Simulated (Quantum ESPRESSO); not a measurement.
# How cutoff, mesh and threshold together moves the magnetism of MnSi

Aim: see how far moments and order energies of MnSi move with cutoff, mesh and threshold together, and what each rung costs.

Method: LDA; plane waves with GBRV 1.5 LDA potentials, no spin-orbit coupling (settings of the first rung), in Quantum ESPRESSO 7.5.

The database entry behind the starting cell differs from later determinations by our own check (0.1 to 0.3 % short, probably kX units), so it need not match the best structure at ambient conditions.

## 1. The starting structure

The structure is cubic, space group P2_13 (No. 198). Conventional cell: a = 4.548 Å, b = 4.548 Å, c = 4.548 Å, α = 90.00°, β = 90.00°, γ = 90.00°. Nearest to Mn lie 7 Si at 2.30 to 2.53 Å. Nearest to Si lie 7 Mn at 2.30 to 2.53 Å. Farther neighbours are not listed.

The cell comes from the Crystallography Open Database.

## 2. Rung 1, start ferro ++++

pw.in

```
&CONTROL
  calculation = 'scf'
  prefix = 'pwscf'
  outdir = './tmp'
  pseudo_dir = './pseudo'
  disk_io = 'nowf'
/
&SYSTEM
  ibrav = 0
  nat = 8
  ntyp = 2
  ecutwfc = 22
  ecutrho = 154
  nbnd = 57
  occupations = 'smearing'
  smearing = 'fd'
  degauss = 0.00367493
  nspin = 2
  starting_magnetization(1) = 0.2333
  starting_magnetization(2) = 0
/
&ELECTRONS
  conv_thr = 8d-06
  electron_maxstep = 150
  mixing_beta = 0.3
/
ATOMIC_SPECIES
Mn     54.9380 mn_lda_v1.5.uspp.F.UPF
Si     28.0850 si_lda_v1.uspp.F.UPF
CELL_PARAMETERS bohr
   8.5944744148    0.0000000000    0.0000000000
   0.0000000000    8.5944744148    0.0000000000
   0.0000000000    0.0000000000    8.5944744148
ATOMIC_POSITIONS crystal
Mn      0.1380000000    0.1380000000    0.1380000000
Mn      0.3620000000    0.8620000000    0.6380000000
Mn      0.6380000000    0.3620000000    0.8620000000
Mn      0.8620000000    0.6380000000    0.3620000000
Si      0.8460000000    0.8460000000    0.8460000000
Si      0.6540000000    0.1540000000    0.3460000000
Si      0.3460000000    0.6540000000    0.1540000000
Si      0.1540000000    0.3460000000    0.6540000000
K_POINTS automatic
4 4 4 0 0 0
```

On the command line:

```bash
> OMP_NUM_THREADS=1 mpirun -n 2 pw.x -nk 2 -in pw.in > pw.out
```

Output:

```text
Program PWSCF v.7.5 starts

     Message from routine setup:
     using ibrav=0 with symmetry is DISCOURAGED, use correct ibrav instead

     K-points division:     npool     =       2
     Subspace diagonalization in iterative solution of the eigenvalue problem:

     bravais-lattice index     =            0
     lattice parameter (alat)  =       8.5945  a.u.
     unit-cell volume          =     634.8308 (a.u.)^3
     number of atoms/cell      =            8
     number of atomic types    =            2
     number of electrons       =        76.00
     number of Kohn-Sham states=           57
     kinetic-energy cutoff     =      22.0000  Ry
     charge density cutoff     =     154.0000  Ry
     scf convergence threshold =      8.0E-06
     mixing beta               =       0.3000
     number of iterations used =            8  plain     mixing
     Exchange-correlation= SLA  PZ   NOGX NOGC
                           (   1   1   0   0   0   0   0)

     celldm(1)=   8.594474  celldm(2)=   0.000000  celldm(3)=   0.000000
     celldm(4)=   0.000000  celldm(5)=   0.000000  celldm(6)=   0.000000

     crystal axes: (cart. coord. in units of alat)
               a(1) = (   1.000000   0.000000   0.000000 )
               a(2) = (   0.000000   1.000000   0.000000 )
               a(3) = (   0.000000   0.000000   1.000000 )

     reciprocal axes: (cart. coord. in units 2 pi/alat)
               b(1) = (  1.000000  0.000000  0.000000 )
               b(2) = (  0.000000  1.000000  0.000000 )
               b(3) = (  0.000000  0.000000  1.000000 )

     PseudoPot. # 1 for Mn read from file:
     mn_lda_v1.5.uspp.F.UPF
     Pseudo is Ultrasoft + core correction, Zval = 15.0

     PseudoPot. # 2 for Si read from file:
     si_lda_v1.uspp.F.UPF
     Pseudo is Ultrasoft + core correction, Zval =  4.0

     atomic species   valence    mass     pseudopotential
     Mn               15.00    54.93800     Mn( 1.00)
     Si                4.00    28.08500     Si( 1.00)

     Starting magnetic structure
     atomic species   magnetization
     Mn              0.233
     Si              0.000

     12 Sym. Ops. (no inversion) found ( 9 have fractional translation)

   Cartesian axes

     site n.     atom                  positions (alat units)
         1        Mn     tau(   1) = (   0.1380000   0.1380000   0.1380000  )
         2        Mn     tau(   2) = (   0.3620000   0.8620000   0.6380000  )
         3        Mn     tau(   3) = (   0.6380000   0.3620000   0.8620000  )
         4        Mn     tau(   4) = (   0.8620000   0.6380000   0.3620000  )
         5        Si     tau(   5) = (   0.8460000   0.8460000   0.8460000  )
         6        Si     tau(   6) = (   0.6540000   0.1540000   0.3460000  )
         7        Si     tau(   7) = (   0.3460000   0.6540000   0.1540000  )
         8        Si     tau(   8) = (   0.1540000   0.3460000   0.6540000  )

     number of k points=    11  Fermi-Dirac smearing, width (Ry)=  0.0037
                       cart. coord. in units 2pi/alat
        k(    1) = (   0.0000000   0.0000000   0.0000000), wk =   0.0156250
        k(    2) = (   0.0000000   0.0000000   0.2500000), wk =   0.0937500
        k(    3) = (   0.0000000   0.0000000  -0.5000000), wk =   0.0468750
        k(    4) = (   0.0000000   0.2500000   0.2500000), wk =   0.1875000
        k(    5) = (   0.0000000   0.2500000  -0.5000000), wk =   0.0937500
        [... 6 further k-points ...]

     Dense  grid:    20377 G-vectors     FFT dimensions: (  36,  36,  36)

     Smooth grid:     8829 G-vectors     FFT dimensions: (  30,  30,  30)

     Check: negative core charge=   -0.000064
     Generating pointlists ...
     new r_m :   0.2086 (alat units)  1.7930 (a.u.) for type    1
     new r_m :   0.2086 (alat units)  1.7930 (a.u.) for type    2

     Initial potential from superposition of free atoms

     starting charge      73.9973, renormalised to      76.0000
     Starting wfcs are   68 randomized atomic wfcs

     Self-consistent Calculation

     iteration #  1     ecut=    22.00 Ry     beta= 0.30
     Davidson diagonalization with overlap
     ethr =  1.00E-02,  avg # of iterations =  4.1

     total energy              =    -878.37384744 Ry
     estimated scf accuracy    <      10.77598298 Ry

     total magnetization       =     5.42 Bohr mag/cell
     absolute magnetization    =     6.41 Bohr mag/cell

     iteration #  2     ecut=    22.00 Ry     beta= 0.30
     Davidson diagonalization with overlap
     ethr =  1.00E-02,  avg # of iterations =  2.1

     total energy              =    -880.55610771 Ry
     estimated scf accuracy    <       5.62855672 Ry

     total magnetization       =     7.56 Bohr mag/cell
     absolute magnetization    =     8.29 Bohr mag/cell

     [... further iterations left out ...]

     iteration # 12     ecut=    22.00 Ry     beta= 0.30
     Davidson diagonalization with overlap
     ethr =  2.11E-07,  avg # of iterations =  1.2

     total energy              =    -881.32172283 Ry
     estimated scf accuracy    <       0.00006151 Ry

     total magnetization       =     4.30 Bohr mag/cell
     absolute magnetization    =     4.87 Bohr mag/cell

     iteration # 13     ecut=    22.00 Ry     beta= 0.30
     Davidson diagonalization with overlap
     ethr =  8.09E-08,  avg # of iterations =  2.5

     Magnetic moment per site  (integrated on atomic sphere of radius R)
     atom   1 (R=0.209)  charge= 13.0695  magn=  1.1204
     atom   2 (R=0.209)  charge= 13.0695  magn=  1.1204
     atom   3 (R=0.209)  charge= 13.0695  magn=  1.1204
     atom   4 (R=0.209)  charge= 13.0695  magn=  1.1204
     atom   5 (R=0.209)  charge=  1.7544  magn= -0.0417
     atom   6 (R=0.209)  charge=  1.7544  magn= -0.0417
     atom   7 (R=0.209)  charge=  1.7544  magn= -0.0417
     atom   8 (R=0.209)  charge=  1.7544  magn= -0.0417

     End of self-consistent calculation

     [... lines left out ...]
     the Fermi energy is    15.2173 ev

!    total energy              =    -881.32187576 Ry
     estimated scf accuracy    <       0.00000034 Ry
     smearing contrib. (-TS)   =      -0.00350492 Ry
     internal energy E=F+TS    =    -881.31837084 Ry

     The total energy is F=E-TS. E is the sum of the following terms:
     one-electron contribution =    -457.29989626 Ry
     hartree contribution      =     268.44333732 Ry
     xc contribution           =    -122.23047754 Ry
     ewald contribution        =    -570.23133436 Ry

     total magnetization       =     4.41 Bohr mag/cell
     absolute magnetization    =     5.03 Bohr mag/cell

     convergence has been achieved in  13 iterations

=------------------------------------------------------------------------------=
   JOB DONE.
=------------------------------------------------------------------------------=
```

Elapsed: 14 s, on 2 MPI ranks of AMD EPYC 7R13 (Zen 3), shared host; peak memory 0.23 GiB.

Spin moment in the atom's sphere by atom:

```
atom  spin moment in the atom's sphere (μB)
 Mn1                                   1.12
 Mn2                                   1.12
 Mn3                                   1.12
 Mn4                                   1.12
 Si5                                  -0.04
 Si6                                  -0.04
 Si7                                  -0.04
 Si8                                  -0.04
```

Read from the output:

```yaml
magnetization: 4.415 μB
final_state: ferromagnetic
```

## 3. Rung 1, start antiferro ++--

pw.in

```
&CONTROL
  calculation = 'scf'
  prefix = 'pwscf'
  outdir = './tmp'
  pseudo_dir = './pseudo'
  disk_io = 'nowf'
/
&SYSTEM
  ibrav = 0
  nat = 8
  ntyp = 3
  ecutwfc = 22
  ecutrho = 154
  nbnd = 50
  occupations = 'smearing'
  smearing = 'fd'
  degauss = 0.00367493
  nspin = 2
  starting_magnetization(1) = 0.2333
  starting_magnetization(2) = -0.2333
  starting_magnetization(3) = 0
/
&ELECTRONS
  conv_thr = 8d-06
  electron_maxstep = 150
  mixing_beta = 0.3
/
ATOMIC_SPECIES
Mn1    54.9380 mn_lda_v1.5.uspp.F.UPF
Mn2    54.9380 mn_lda_v1.5.uspp.F.UPF
Si     28.0850 si_lda_v1.uspp.F.UPF
CELL_PARAMETERS bohr
   8.5944744148    0.0000000000    0.0000000000
   0.0000000000    8.5944744148    0.0000000000
   0.0000000000    0.0000000000    8.5944744148
ATOMIC_POSITIONS crystal
Mn1     0.1380000000    0.1380000000    0.1380000000
Mn1     0.3620000000    0.8620000000    0.6380000000
Mn2     0.6380000000    0.3620000000    0.8620000000
Mn2     0.8620000000    0.6380000000    0.3620000000
Si      0.8460000000    0.8460000000    0.8460000000
Si      0.6540000000    0.1540000000    0.3460000000
Si      0.3460000000    0.6540000000    0.1540000000
Si      0.1540000000    0.3460000000    0.6540000000
K_POINTS automatic
4 4 4 0 0 0
```

Output:

```text
     [... lines left out ...]
Program PWSCF v.7.5 starts
     [... lines left out ...]
     number of atoms/cell      =            8
     [... lines left out ...]
     number of electrons       =        76.00
     number of Kohn-Sham states=           50
     kinetic-energy cutoff     =      22.0000  Ry
     charge density cutoff     =     154.0000  Ry
     scf convergence threshold =      8.0E-06
     [... lines left out ...]
      2 Sym. Ops. (no inversion) found ( 1 have fractional translation)
     [... lines left out ...]
     number of k points=    30  Fermi-Dirac smearing, width (Ry)=  0.0037
     [... lines left out ...]
     iteration # 15     ecut=    22.00 Ry     beta= 0.30
     [... lines left out ...]
     Magnetic moment per site  (integrated on atomic sphere of radius R)
     atom   1 (R=0.209)  charge= 13.0708  magn=  0.5116
     atom   2 (R=0.209)  charge= 13.0708  magn=  0.5116
     atom   3 (R=0.209)  charge= 13.0704  magn= -0.5220
     atom   4 (R=0.209)  charge= 13.0704  magn= -0.5220
     atom   5 (R=0.209)  charge=  1.7523  magn=  0.0002
     atom   6 (R=0.209)  charge=  1.7523  magn=  0.0002
     atom   7 (R=0.209)  charge=  1.7523  magn=  0.0000
     atom   8 (R=0.209)  charge=  1.7523  magn=  0.0000
     [... lines left out ...]
     the Fermi energy is    15.1139 ev
!    total energy              =    -881.30837345 Ry
     estimated scf accuracy    <       0.00000279 Ry
     smearing contrib. (-TS)   =      -0.00611540 Ry
     [... lines left out ...]
     total magnetization       =    -0.02 Bohr mag/cell
     absolute magnetization    =     2.30 Bohr mag/cell
     convergence has been achieved in  15 iterations
```

Wall time 29 s (2 MPI ranks); peak memory 0.26 GiB.

Spin moment in the atom's sphere by atom:

```
atom  spin moment in the atom's sphere (μB)
 Mn1                                  0.512
 Mn2                                  0.512
 Mn3                                 -0.522
 Mn4                                 -0.522
 Si5                                  0.000
 Si6                                  0.000
 Si7                                  0.000
 Si8                                  0.000
```

Read from the output:

* magnetization: -0.021 μB
* final state: antiferromagnetic

## 4. Rung 2, start ferro ++++

pw.in

```
&CONTROL
  calculation = 'scf'
  prefix = 'pwscf'
  outdir = './tmp'
  pseudo_dir = './pseudo'
  disk_io = 'nowf'
/
&SYSTEM
  ibrav = 0
  nat = 8
  ntyp = 2
  ecutwfc = 30
  ecutrho = 210
  nbnd = 57
  occupations = 'smearing'
  smearing = 'fd'
  degauss = 0.00367493
  nspin = 2
  starting_magnetization(1) = 0.2333
  starting_magnetization(2) = 0
/
&ELECTRONS
  conv_thr = 8d-07
  electron_maxstep = 150
  mixing_beta = 0.3
/
ATOMIC_SPECIES
Mn     54.9380 mn_lda_v1.5.uspp.F.UPF
Si     28.0850 si_lda_v1.uspp.F.UPF
CELL_PARAMETERS bohr
   8.5944744148    0.0000000000    0.0000000000
   0.0000000000    8.5944744148    0.0000000000
   0.0000000000    0.0000000000    8.5944744148
ATOMIC_POSITIONS crystal
Mn      0.1380000000    0.1380000000    0.1380000000
Mn      0.3620000000    0.8620000000    0.6380000000
Mn      0.6380000000    0.3620000000    0.8620000000
Mn      0.8620000000    0.6380000000    0.3620000000
Si      0.8460000000    0.8460000000    0.8460000000
Si      0.6540000000    0.1540000000    0.3460000000
Si      0.3460000000    0.6540000000    0.1540000000
Si      0.1540000000    0.3460000000    0.6540000000
K_POINTS automatic
4 4 4 0 0 0
```

Output:

```text
     [... lines left out ...]
Program PWSCF v.7.5 starts
     [... lines left out ...]
     number of atoms/cell      =            8
     [... lines left out ...]
     number of electrons       =        76.00
     number of Kohn-Sham states=           57
     kinetic-energy cutoff     =      30.0000  Ry
     charge density cutoff     =     210.0000  Ry
     scf convergence threshold =      8.0E-07
     [... lines left out ...]
     12 Sym. Ops. (no inversion) found ( 9 have fractional translation)
     [... lines left out ...]
     number of k points=    11  Fermi-Dirac smearing, width (Ry)=  0.0037
     [... lines left out ...]
     iteration # 17     ecut=    30.00 Ry     beta= 0.30
     [... lines left out ...]
     Magnetic moment per site  (integrated on atomic sphere of radius R)
     atom   1 (R=0.209)  charge= 13.0036  magn=  0.9438
     atom   2 (R=0.209)  charge= 13.0036  magn=  0.9438
     atom   3 (R=0.209)  charge= 13.0036  magn=  0.9438
     atom   4 (R=0.209)  charge= 13.0036  magn=  0.9438
     atom   5 (R=0.209)  charge=  1.7572  magn= -0.0321
     atom   6 (R=0.209)  charge=  1.7572  magn= -0.0321
     atom   7 (R=0.209)  charge=  1.7572  magn= -0.0321
     atom   8 (R=0.209)  charge=  1.7572  magn= -0.0321
     [... lines left out ...]
     the Fermi energy is    15.3083 ev
!    total energy              =    -883.51520976 Ry
     estimated scf accuracy    <          7.2E-09 Ry
     smearing contrib. (-TS)   =      -0.00374606 Ry
     [... lines left out ...]
     total magnetization       =     3.79 Bohr mag/cell
     absolute magnetization    =     4.27 Bohr mag/cell
     convergence has been achieved in  17 iterations
```

Wall time 25 s (2 MPI ranks); peak memory 0.3 GiB; 49 s of CPU time.

Read from the output:

```
magnetization  : 3.785 μB
final state    : ferromagnetic
largest moment : 0.9438 μB
```

## 5. Rung 2, start antiferro ++--

pw.in

```
&CONTROL
  calculation = 'scf'
  prefix = 'pwscf'
  outdir = './tmp'
  pseudo_dir = './pseudo'
  disk_io = 'nowf'
/
&SYSTEM
  ibrav = 0
  nat = 8
  ntyp = 3
  ecutwfc = 30
  ecutrho = 210
  nbnd = 50
  occupations = 'smearing'
  smearing = 'fd'
  degauss = 0.00367493
  nspin = 2
  starting_magnetization(1) = 0.2333
  starting_magnetization(2) = -0.2333
  starting_magnetization(3) = 0
/
&ELECTRONS
  conv_thr = 8d-07
  electron_maxstep = 150
  mixing_beta = 0.3
/
ATOMIC_SPECIES
Mn1    54.9380 mn_lda_v1.5.uspp.F.UPF
Mn2    54.9380 mn_lda_v1.5.uspp.F.UPF
Si     28.0850 si_lda_v1.uspp.F.UPF
CELL_PARAMETERS bohr
   8.5944744148    0.0000000000    0.0000000000
   0.0000000000    8.5944744148    0.0000000000
   0.0000000000    0.0000000000    8.5944744148
ATOMIC_POSITIONS crystal
Mn1     0.1380000000    0.1380000000    0.1380000000
Mn1     0.3620000000    0.8620000000    0.6380000000
Mn2     0.6380000000    0.3620000000    0.8620000000
Mn2     0.8620000000    0.6380000000    0.3620000000
Si      0.8460000000    0.8460000000    0.8460000000
Si      0.6540000000    0.1540000000    0.3460000000
Si      0.3460000000    0.6540000000    0.1540000000
Si      0.1540000000    0.3460000000    0.6540000000
K_POINTS automatic
4 4 4 0 0 0
```

Output:

```text
     [... lines left out ...]
Program PWSCF v.7.5 starts
     [... lines left out ...]
     number of atoms/cell      =            8
     [... lines left out ...]
     number of electrons       =        76.00
     number of Kohn-Sham states=           50
     kinetic-energy cutoff     =      30.0000  Ry
     charge density cutoff     =     210.0000  Ry
     scf convergence threshold =      8.0E-07
     [... lines left out ...]
      2 Sym. Ops. (no inversion) found ( 1 have fractional translation)
     [... lines left out ...]
     number of k points=    30  Fermi-Dirac smearing, width (Ry)=  0.0037
     [... lines left out ...]
     iteration # 22     ecut=    30.00 Ry     beta= 0.30
     [... lines left out ...]
     Magnetic moment per site  (integrated on atomic sphere of radius R)
     atom   1 (R=0.209)  charge= 13.0043  magn= -0.0645
     atom   2 (R=0.209)  charge= 13.0043  magn= -0.0645
     atom   3 (R=0.209)  charge= 13.0041  magn=  0.0699
     atom   4 (R=0.209)  charge= 13.0041  magn=  0.0699
     atom   5 (R=0.209)  charge=  1.7553  magn= -0.0001
     atom   6 (R=0.209)  charge=  1.7553  magn= -0.0001
     atom   7 (R=0.209)  charge=  1.7553  magn= -0.0001
     atom   8 (R=0.209)  charge=  1.7553  magn= -0.0001
     [... lines left out ...]
     the Fermi energy is    15.1959 ev
!    total energy              =    -883.50852661 Ry
     estimated scf accuracy    <       0.00000041 Ry
     smearing contrib. (-TS)   =      -0.00594311 Ry
     [... lines left out ...]
     total magnetization       =     0.01 Bohr mag/cell
     absolute magnetization    =     0.30 Bohr mag/cell
     convergence has been achieved in  22 iterations
```

The job ended after 75 s (2 MPI ranks; peak memory 0.34 GiB; 2.5 min of CPU time).

This step gave:

```
magnetization  : 0.011 μB
final state    : weakly magnetic
largest moment : 0.06990 μB
```

(Part 1 of 2 ends here.)

[Logs and program files are shortened in this print: banners, set-up blocks, solver, clock and traceback lines can be left out without a mark of their own.]

[Logs are printed without paths, hosts, clocks, repeated set-up lines and the standing remarks that a program may print on its own settings, such as how far it seeks lower states.]

[Hosts, paths, dates, database ids (printed as entryN), source tags and the programs' standing remarks are cut or masked in the printed files.]

[Where a cell is said to come from a database of computed structures, the database is the Materials Project.]
